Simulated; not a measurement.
# Al(110) / 1 layer Rh(110) / Al(110): resistance against film thickness

Wanted: interface resistance and thickness dependence for Al(110) / 1 layer Rh(110) / Al(110).

Program: an electronic-structure code. Level of theory: plane-wave DFT, PBE, PAW files; ballistic transport by layer matching (Landauer), zero bias; PAW set soft_1, in the first sound run; inputs show where later runs differ. Results are calculated unless marked as measured.

## Step 1: Starting point

The cell holds 14 atoms: 13 Al and 1 Rh. Cell: a = 2.862 Å, b = 4.048 Å, c = 19.792 Å, α = 90.0°, β = 90.0°, γ = 90.0°. It derives from Al and Rh. Regions: lead, 13 atoms (13 Al); films, 1 atom (1 Rh). The structure is stacked along c, and the current runs across the ab planes.

## Step 2: With 1 layer

The film is laid into the lead at the lead's in-plane lattice, and the cell closes on the lead's own image. The mesh across the current, 26×18, is finer than the density's, because channels open and close sharply across the zone. Energies from -1 to 1 eV in steps of 0.036 eV cover the slope of the Fermi function at 300 K, so the program can form a conductance.

input.yaml reads:

```yaml
crystal:
  lattice:
    - [2.862347037, 0.0, 0.0]
    - [0.0, 4.04797, 0.0]
    - [0.0, 0.0, 19.7920998298]
  atoms:
    - { symbol: Al, position: [0.0, 0.0, 0.0361551713] }
    - { symbol: Al, position: [0.5, 0.5, 0.1084655138] }
    - { symbol: Al, position: [0.0, 0.0, 0.1807758564] }
    - { symbol: Al, position: [0.5, 0.5, 0.2530861989] }
    - { symbol: Al, position: [0.0, 0.0, 0.3253965415] }
    - { symbol: Al, position: [0.5, 0.5, 0.397706884] }
    - { symbol: Rh, position: [0.0, 0.0, 0.4638448287] }
    - { symbol: Al, position: [0.5, 0.5, 0.5299827734] }
    - { symbol: Al, position: [0.0, 0.0, 0.602293116] }
    - { symbol: Al, position: [0.5, 0.5, 0.6746034585] }
    - { symbol: Al, position: [0.0, 0.0, 0.7469138011] }
    - { symbol: Al, position: [0.5, 0.5, 0.8192241436] }
    - { symbol: Al, position: [0.0, 0.0, 0.8915344862] }
    - { symbol: Al, position: [0.5, 0.5, 0.9638448287] }
kpoints:
  mp_grid: { grid: [13, 9, 2] }
hamiltonian:
  xc: pbe
  pseudopotentials: { kind: paw, paw: { folder: soft_1 } }
scf:
  occupations: { method: fermi_dirac, width: 0.1 }
output:
  transmission: { leads: [[0, 1]], kmesh: [26, 18], e_range: [-1.0, 1.0], de: 0.036 }
  write_potential: true
  write_density: true
  volumetric_format: npy
  elf: true
```

Launch:

```console
> dft run input.yaml --threads 4 --pin off --max-ram 8192MiB --backend cpu --events-out ev --progress --plain --runs-dir out
```

Numbers of over 12 decimals in the logs are rounded to 6 here.

What it wrote:

```text
Engine: dft, x86_64-unknown-linux-gnu
Pseudopotentials: kind: paw
Pseudopotential: Al, paw, valence charge 3, recommended cutoff 420 eV (normal), soft_1/Al.paw
Pseudopotential: Rh, paw, valence charge 17, recommended cutoff 420 eV (normal), soft_1/Rh.paw
Functional definition: PBE
  parameter kappa = 0.804
  parameter beta = 0.066725
  exchange = pbe_x(kappa = kappa, mu = beta*pi^2/3)
  correlation = pbe_c(beta = beta)
Crystal: 14 atoms, lattice volume = 229.325 Å³
Basis set: ecut = 420 eV, 4495 PW (Γ)
Bands: 42, of which v1, the nominal top of the filled ones, is band 28 counted from 1 (27 counted from 0)
Symmetry: 8 space group operations
Space group: Pmmm (ITA 47), of the structure as read, at distance tolerance 6.1e-5 Å
k-points: 70 of 234
Non-local potential: Al, projectors of the file, l = 0: 2, l = 1: 2, l = 2: 1
Non-local potential: Rh, projectors of the file, l = 0: 3, l = 1: 2, l = 2: 2, l = 3: 1
PAW form: soft (Blöchl's): semilocal exchange-correlation on the pseudo side does not see the compensation charge
PAW one-centre angular grid: Al, 110 points (default); XC on 64 Gauss nodes
PAW one-centre angular grid: Rh, 590 points (default); XC on 64 Gauss nodes
Initial density: superposition of atomic densities (chi_scale 0.1, normalization cell, long waves of neutral atoms (reshape's long-wave potential 4.25 eV rms, cloud 2.63 Å wide))
Initial wavefunctions: pseudopotential atomic-orbital guess
Functional: x = pbe(κ = 0.804, μ = 0.219515), c = pbe(β = 0.066725)
SCF iter   1: F=—  HF=-13402.951510 eV  |F-HF|=—  |Δ(HF+E_count)|=         —  Δρ=1.67e-1  dr2=3.40e2  ethr=3.10e-3  ⟨swp⟩=7.2  Hψ=13747  notcnv=0  defer=7
preconditioner: auto → Kerker (q_TF=auto, 2.157 Å⁻¹)  [metal: Δε(μ)=0.008 eV  Ē_g=6.605 eV  σ=0.100 eV  W_gap=0.02  n_scr=30 (ndim 8)  ℏωp=17.0 eV  f_vac=0.000  D(μ)=6.94/eV (n_scr^D=46)]
SCF iter   2: F=—  HF=-13393.383403 eV  |F-HF|=—  |Δ(HF+E_count)|=    9.57e0  Δρ=4.80e-2  dr2=2.77e1  ethr=3.10e-3  ⟨swp⟩=4.1  Hψ=7714  notcnv=0  defer=77
SCF iter   3: F=—  HF=-13392.485788 eV  |F-HF|=—  |Δ(HF+E_count)|=   8.98e-1  Δρ=1.04e-2  dr2=1.67e0  ethr=3.10e-3  ⟨swp⟩=2.7  Hψ=5220  notcnv=0  defer=97
SCF iter   4: F=—  HF=-13392.378734 eV  |F-HF|=—  |Δ(HF+E_count)|=   1.07e-1  Δρ=5.22e-3  dr2=2.15e-1  ethr=2.99e-3  ⟨swp⟩=1.9  Hψ=3436  notcnv=0  defer=99
SCF iter   5: F=—  HF=-13392.367254 eV  |F-HF|=—  |Δ(HF+E_count)|=   1.15e-2  Δρ=1.42e-3  dr2=5.07e-2  ethr=3.84e-4  ⟨swp⟩=1.8  Hψ=3186  notcnv=0  defer=112
SCF iter   6: F=—  HF=-13392.365613 eV  |F-HF|=—  |Δ(HF+E_count)|=   1.64e-3  Δρ=4.52e-4  dr2=7.49e-3  ethr=9.04e-5  ⟨swp⟩=1.0  Hψ=2836  notcnv=0  defer=112
SCF iter   7: F=—  HF=-13392.365431 eV  |F-HF|=—  |Δ(HF+E_count)|=   1.82e-4  Δρ=2.24e-4  dr2=2.08e-3  ethr=1.34e-5  ⟨swp⟩=1.0  Hψ=2833  notcnv=0  defer=112
SCF iter   8: F=—  HF=-13392.365342 eV  |F-HF|=—  |Δ(HF+E_count)|=   8.88e-5  Δρ=7.32e-5  dr2=1.01e-4  ethr=3.71e-6  ⟨swp⟩=1.0  Hψ=2824  notcnv=0  defer=112
SCF iter   9: F=—  HF=-13392.365334 eV  |F-HF|=—  |Δ(HF+E_count)|=   7.51e-6  Δρ=1.81e-5  dr2=9.60e-6  ethr=1.80e-7  ⟨swp⟩=1.2  Hψ=2843  notcnv=0  defer=112
SCF iter  10: F=—  HF=-13392.365366 eV  |F-HF|=—  |Δ(HF+E_count)|=   3.16e-5  Δρ=1.57e-6  dr2=2.77e-8  ethr=1.79e-10  ⟨swp⟩=11.0  Hψ=12679  notcnv=0
SCF iter  11: F=-13392.365366 eV  HF=-13392.365366 eV  |F-HF|=3.89e-10  |Δ(HF+E_count)|=   2.18e-9  Δρ=2.36e-7  dr2=4.49e-10  ethr=4.95e-11  ⟨swp⟩=1.7  Hψ=6267  notcnv=0
SCF 1 converged in 11 iterations: F = -13392.365366 eV  dr2 = 4.49e-10
  greatest PAW one-centre occupation: 1.000 electrons in one spin orbital (limit 2), on the Rh atom at site 6 (counted from 0), in its partial waves of l = 0
transmission: 364 of 3640 steps passed
transmission: 728 of 3640 steps passed
[...]
transmission: 3640 of 3640 steps passed
SCF converged after 11 iterations
Free energy (F): -13392.365366 eV
Harris-Foulkes:  -13392.365366 eV  (|F-HF|=3.89e-10)
Internal energy: -13392.182856 eV  (E = F + TS)
E sigma→0 (E₀):  -13392.274111 eV
Entropy (-TS):   -0.182510 eV (-13.036 meV/atom)
Fermi energy:    8.722436 eV
--- Per-component energies (eV) ---
  E_band       = -142.841737
  E_kinetic    = 827.981702
  E_local      = -6786.756074  (includes V_loc(G=0)·N_el)
  E_nonlocal   = 427.704247
  E_hartree    = 3176.828661
  E_xc         = -690.837030
  E_vxc        = -631.306396  (∫ρ·V_xc dr)
  E_paw        = -9705.515918  (= ΣΔE_a)
  E_vpaw       = -334.123837  (= ΣTr[D̂ρ^β])
  E_aug_tail   = 0.000146  (compensation charges beyond the density's cutoff)
  E_ewald      = -641.588590
  E_smearing   = -0.182510  (= −TS)
  E_closure    = 0.000000  (closes the sum)
  Σ components = -13392.365366   (vs F -13392.365366, Δ=0.00e0)
--- Band table (eV; the first three rows and the last of 70) ---
  k-point 0: bands = [... 24 lower, 7.6110, 7.6630, 7.6934, 8.4813, 8.6841, 9.4715, 9.6467, 9.8225, ... 10 higher]
  k-point 1: bands = [... 24 lower, 7.6074, 7.9915, 8.5111, 8.5732, 8.8919, 8.9193, 9.5527, 9.6906, ... 10 higher]
  k-point 2: bands = [... 24 lower, 8.0008, 8.4089, 8.4511, 8.6961, 9.0123, 9.6072, 10.1096, 10.6125, ... 10 higher]
  k-point 69: bands = [... 24 lower, 6.5030, 6.7358, 6.8461, 7.1380, 7.1568, 7.3133, 7.8065, 7.8671, ... 10 higher]
--- Transmission ---
  basis      : 101 plane waves across, 26 finite elements along
  points     : 140, standing for a mesh of 26 x 18
  filling    : by the input's occupations and mesh, since the crystals that have channels conduct as metals do. If one of these is a semiconductor, that mesh has misplaced its level
  energies   : 56 from -1.000000 to 0.980000 eV about the Fermi level, 0.036000 eV apart; the leads are filled to 0.000000 eV, and channels, transmission and decay are at 0.008000 eV
  crystal 0  : Al2, at the sites [0, 1], period 2.8623 Å, over 18.61 Å; its Hamiltonian steps by up to 7.5 meV
    offset         : up to 0.0000 Å between an atom of the period and one for which it stands
    filled         : 5.9 meV under the level at which it is neutral
    channels       : 2.168803e0 a spin
    conductance    : 1.4545e15 S/m² at 300 K; may be off by some 0.0 % by where its bands' edges are placed, 7.0 % from the k-mesh, 0.0 % from the distance to neutral
    slowest decay  : 0.0105 /Å at (0.5000, 0.3333)
  junction   : crystal 0 to crystal 0, -0.00 to 16.93 Å
    transmission   : 1.117232e0 a spin
    conductance    : 7.4270e14 S/m² at 300 K (7.7720e14 on every other point, 7.4214e14 on every other energy)
    error estimate : 0.1 % from the energy spacing and 0.0 % from band edges of the leads and from resonances (wavevectors taken as independent; lower de), 6.1 % from the k-mesh, 1.4 % from the steps of its leads' Hamiltonians or their offsets (lay more layers), 0.1 % from the distance to neutral
    resistance     : 6.5896e-4 Ω µm² beyond half of each lead's own
```

It took 3.4 min on 4 threads of Intel Xeon Platinum 8488C (Sapphire Rapids), shared host; peak memory 0.93 GiB.

Numbers from this step:

| Quantity | Value |
| --- | --- |
| free energy | -13392.3654 eV |
| energy at zero smearing | -13392.2741 eV |
| Fermi energy | 8.722 eV |
| cell area | 11.59 Å² |
| step of the lead's potential | 7.5 meV |
| ballistic conductance of the lead | 1.45e15 S/m² |
| estimated errors of the lead's conductance | 0, 7, 0 % (band edges, k-mesh, distance from neutral) |
| lead conductance per cell | 2.175 G₀ |
| conductance of the junction | 7.43e14 S/m² |
| junction conductance per cell | 1.111 G₀ |
| estimated errors of the junction's conductance | 0.1, 0, 6.1, 1.4, 0.1 % (energy step, band edges, k-mesh, leads' steps, distance from neutral) |
| area resistance that the stack adds (contact term taken off, spin by spin) | 0.6590 fΩ m² |

Per spin. The transmission, zone mean by energy, zero at the Fermi level:

energy (eV), transmission, zone mean and a bar from the least value:
```
   -1.000       1.06 #####
   -0.928       1.07 #####
   -0.856       1.08 #######
   -0.784       1.06 #####
   -0.712       1.08 #######
   -0.676       1.08 #######
   -0.604       1.07 ######
   -0.532       1.08 #######
   -0.460       1.07 #####
   -0.388       1.05 ###
   -0.316       1.05 ###
   -0.244       1.04 #
   -0.172       1.03 
   -0.100       1.07 #####
   -0.028       1.11 ###########
    0.008       1.12 ############
    0.080       1.12 #############
    0.152       1.13 ##############
    0.224       1.17 ####################
    0.296       1.19 #######################
    0.368       1.20 #########################
    0.440       1.21 #########################
    0.512       1.20 ########################
    0.584       1.19 #######################
    0.656       1.21 #########################
    0.692       1.21 #########################
    0.764       1.20 #########################
    0.836       1.21 ##########################
    0.908       1.22 ############################
    0.980       1.24 ##############################
```

Per spin. Table of open channels, zone mean, lead by energy, zero at the Fermi level:

energy (eV), open channels, zone mean, lead and a bar from the least value:
```
   -1.000       2.08 ####
   -0.964       2.08 ####
   -0.892       2.12 #######
   -0.856       2.11 #######
   -0.784       2.08 ####
   -0.748       2.10 ######
   -0.676       2.12 #######
   -0.640       2.10 ######
   -0.568       2.09 #####
   -0.532       2.07 ####
   -0.460       2.08 ####
   -0.424       2.07 ####
   -0.352       2.05 ##
   -0.316       2.07 ####
   -0.244       2.04 #
   -0.208       2.04 ##
   -0.136       2.01 
   -0.100       2.06 ###
   -0.028       2.21 #############
    0.008       2.17 ##########
    0.080       2.19 ############
    0.116       2.24 ###############
    0.188       2.28 ##################
    0.224       2.39 #########################
    0.296       2.37 ########################
    0.332       2.37 ########################
    0.404       2.35 ######################
    0.440       2.35 ######################
    0.512       2.32 #####################
    0.548       2.31 ####################
    0.620       2.28 ##################
    0.656       2.37 ########################
    0.728       2.39 #########################
    0.764       2.42 ###########################
    0.836       2.43 ############################
    0.872       2.46 ##############################
    0.944       2.45 #############################
    0.980       2.44 #############################
```

Transmission over k1 and k2. At 0.0080 eV from the Fermi level.

Values, 12 rows by 16 columns, each cell a mean:
```
0.21 0.48 0.83 0.92 1.22 1.04 0.86 0.73 0.69 0.77 0.92 1.12 1.21 0.74 0.78 0.43
0.66 1.57 1.14 0.84 1.31 1.28 1.03 0.86 0.81 0.91 1.12 1.38 1.11 0.85 1.35 1.66
1.09 1.48 1.45 0.91 1.34 1.75 1.53 1.27 1.19 1.35 1.63 1.69 1.08 1.09 1.56 1.13
1.22 1.16 1.28 0.90 0.79 1.62 1.71 1.63 1.56 1.67 1.70 1.35 0.67 1.14 1.27 1.08
1.08 1.06 1.03 0.91 0.43 1.24 1.37 1.72 1.76 1.63 1.20 1.04 0.41 1.12 1.02 1.09
1.04 1.04 1.04 1.04 0.89 1.35 1.50 1.82 1.87 1.73 1.33 1.27 0.81 1.12 1.04 1.04
1.07 1.06 0.98 0.90 0.44 1.13 1.13 1.65 1.74 1.49 0.90 1.07 0.40 1.08 1.02 1.07
1.22 1.07 1.18 0.94 0.61 1.47 1.68 1.73 1.68 1.74 1.60 1.18 0.54 1.18 1.13 1.10
1.11 1.41 1.41 0.84 1.16 1.77 1.63 1.38 1.29 1.47 1.71 1.62 0.94 1.06 1.50 1.08
0.84 1.71 1.34 0.95 1.38 1.49 1.21 0.99 0.93 1.05 1.31 1.56 1.12 1.03 1.57 1.62
0.38 0.81 0.85 0.79 1.25 1.08 0.88 0.75 0.70 0.79 0.95 1.16 1.21 0.66 0.86 0.86
0.01 0.05 0.27 1.14 1.17 0.98 0.82 0.70 0.66 0.73 0.88 1.06 1.22 0.75 0.23 0.00
```
Columns: k1 (b1) from -0.5 to 0.462; rows upwards: k2 (b2) from -0.5 to 0.444.

Open channels over k1 and k2. At 0.0080 eV from the Fermi level.

Ten even steps from '_' (0.00) to '@' (4.00):
```
++____++++++##++++++++++++++++++++++++++##++++++____
__@@@@++++::##++++++++++++++++++++++++++##::++++@@@@
__@@@@@@::::::++++++++++++++++++++++++++::::::@@@@@@
@@++@@####::::##++++++++++++++++++++++##::::####@@++
@@++@@####::::##++++++++++++++++++++++##::::####@@++
@@@@::######::::++++++++++++++++++++++::::######::@@
++####::####::::++++++##########++++++::::####::####
++++####::##::++##::::##########::::##++::##::####++
++++++######++++######################++++######++++
++++####::##::++##::::##########::::##++::##::####++
++####::####::::++++++##########++++++::::####::####
@@@@::######::::++++++++++++++++++++++::::######::@@
@@++@@####::::##++++++++++++++++++++++##::::####@@++
@@++@@####::::##++++++++++++++++++++++##::::####@@++
__@@@@@@::::::++++++++++++++++++++++++++::::::@@@@@@
__@@@@++++::##++++++++++++++++++++++++++##::++++@@@@
++____++++++##++++++++++++++++++++++++++##++++++____
__________@@++++++++++++++++++++++++++++++@@________
```
Columns: k1 (b1) from -0.5 to 0.462; rows upwards: k2 (b2) from -0.5 to 0.444.

Valence density in the ca plane at fractional y = 0.000, with atoms of Al and Rh within 0.2 Å of it. It is the smooth field of the valence electrons, not physical close to the nuclei.

Values in units of 1e0 e/Å³, 5 rows by 16 columns, each cell a mean:
```
0.1 0.2 0.2 0.1 0.2 0.2 0.1 0.3 5.8 3.7 0.2 0.1 0.2 0.2 0.1 0.2
0.2 0.2 0.2 0.2 0.1 0.2 0.2 0.2 0.8 0.5 0.2 0.2 0.2 0.2 0.2 0.2
0.2 0.1 0.2 0.2 0.1 0.2 0.2 0.1 0.3 0.2 0.1 0.2 0.2 0.1 0.2 0.1
0.2 0.2 0.2 0.2 0.2 0.2 0.2 0.2 1.8 1.2 0.2 0.2 0.2 0.2 0.2 0.2
0.1 0.2 0.2 0.1 0.2 0.2 0.1 0.4 7.7 4.9 0.3 0.1 0.2 0.2 0.1 0.2
```
Columns run along c (16.0 Å, from fractional 0.03 to 0.83 of the cell), rows up along a (2.9 Å). Atoms in or near the plane, at fractional coordinates: Al at (0.04, 0.00), Al at (0.18, 0.00), Al at (0.33, 0.00), Rh at (0.46, 0.00), Al at (0.60, 0.00), Al at (0.75, 0.00).

ELF in the ca plane at fractional y = 0.000, with atoms of Al and Rh within 0.2 Å of it. It is the smooth field of the valence electrons, not physical close to the nuclei.

Ten even steps from '0' (0.08) to '9' (0.75), each cell a mean:
```
00167761001677610027526998525710027776000267
22465564224655652245424676324642256556423565
77653346776433577653222222223456775334677643
77642236776322467642222222222246764223687532
77642246886323577643222222222346774224687632
55654456556544665455323444223544566445655654
00266663002666620036425888525620036666200366
24067761230677604127536999526713217776041177
```
Columns run along c (16.0 Å, from fractional 0.03 to 0.83 of the cell), rows up along a (2.9 Å). Atoms in or near the plane, at fractional coordinates: Al at (0.04, 0.00), Al at (0.18, 0.00), Al at (0.33, 0.00), Rh at (0.46, 0.00), Al at (0.60, 0.00), Al at (0.75, 0.00).

Electrostatic potential energy in the ca plane at fractional y = 0.000, with atoms of Al and Rh within 0.2 Å of it. With pseudopotentials it is smooth inside the atoms' cores, unlike the true potential.

Values in eV, 5 rows by 16 columns, each cell a mean:
```
  2   3  -1   1   5  -1   0   5 -34 -24   3   2   0   1   2   1
 -1   9   6   0   9   4   1  10  -2   2   9  -1   7   8  -1   8
  7  10   9   7  11   9   7  11   9  10  11   7  10  10   7  10
 -5   7   3  -4   8   1  -3   9 -14  -6   7  -5   4   6  -5   6
  9   1  -1   7   3   0   4   4 -38 -28   2   8  -1   0   9   0
```
Columns run along c (16.0 Å, from fractional 0.03 to 0.83 of the cell; values clipped at the 3rd and 97th percentile), rows up along a (2.9 Å). Atoms in or near the plane, at fractional coordinates: Al at (0.04, 0.00), Al at (0.18, 0.00), Al at (0.33, 0.00), Rh at (0.46, 0.00), Al at (0.60, 0.00), Al at (0.75, 0.00).

The lead's potential steps by 7.5 meV from period to period, small in itself. The program estimates the junction's conductance to 6.1 % from the k-mesh, 0.1 % from the leads' distance from neutral and 1.4 % from their steps.

By hand: 1/G − 1/G_lead = 1/0.7427 − 1/1.454 = 0.659 fΩ m² with G in 10¹⁵ S/m².

(Continued in part 2 of 3.)

[Logs are printed without paths, hosts, clocks, repeated set-up lines and the standing remarks that a program may print on its own settings, such as how far it seeks lower states.]

[Hosts, paths, dates, database ids (printed as entryN), source tags and the programs' standing remarks are cut or masked in the printed files.]
